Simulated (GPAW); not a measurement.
Entries from a set of simulations; values are calculated unless marked as measured.

**A Li chain with a Na atom on top of one atom: transmission at several levels**

The cell holds 12 atoms: 11 Li and 1 Na. Its edges and angles: a = 9.000 Å, b = 9.000 Å, c = 32.450 Å, α = 90.0°, β = 90.0°, γ = 90.0°. Regions: left lead, 5 atoms (5 Li); channel, 2 atoms (1 Li and 1 Na); right lead, 5 atoms (5 Li). Vacuum lies along a and b. The structure is stacked along c, and the current runs across the ab planes.

```xyz
12
Lattice="9.0000 0.0000 0.0000 0.0000 9.0000 0.0000 0.0000 0.0000 32.4500" Properties=species:S:1:pos:R:3
Li    4.5000    4.5000    1.4750
Li    4.5000    4.5000    4.4250
Li    4.5000    4.5000    7.3750
Li    4.5000    4.5000   10.3250
Li    4.5000    4.5000   13.2750
Li    4.5000    4.5000   16.2250
Na    7.5205    4.5000   16.2250
Li    4.5000    4.5000   19.1750
Li    4.5000    4.5000   22.1250
Li    4.5000    4.5000   25.0750
Li    4.5000    4.5000   28.0250
Li    4.5000    4.5000   30.9750
```

```yaml
method: GPAW LCAO, PAW setups; Landauer transmission from Green's functions with principal layers (ASE), zero bias (and 1 further level or step)
program: GPAW 26.7.0
settings_of_one_run: DZP basis, PBE, grid spacing 0.2 Å, smearing width 0.1 eV, energies (-2, 2, 0.05) eV, broadening 0.0001 eV, 1×1×3 SCF mesh, 13 k-points along the leads, period 8.85 Å, temperature 300 K, bias (0.1, 0.2, 0.5, 1, 1.5, 2) V
cost: 6 runs, 2.2 min in all on 1 thread of Arm Neoverse V2, shared host (the runs of this entry)
notes: The geometry was built from estimated bond lengths and not relaxed, so the numbers describe this model structure. The currents use the zero-bias T(E) throughout, which holds only while the bias is small against the distance to the nearest feature.
conductance: 0.993 G₀
transmission_at_the_fermi_level_mean_of_the_spins: 0.993
thermopower: about 0 (under 1.5 μV/K)
```

In the dzp basis the junction conducts 0.993 G₀ at 300 K, with T = 0.993 a spin at the Fermi level; the sz basis reaches that conductance within 10 %. At the Fermi level one eigenchannel carries the current (0.99).

[Logs are printed without paths, hosts, clocks, repeated set-up lines and the standing remarks that a program may print on its own settings, such as how far it seeks lower states.]

[Hosts, paths, dates, database ids (printed as entryN), source tags and the programs' standing remarks are cut or masked in the printed files.]
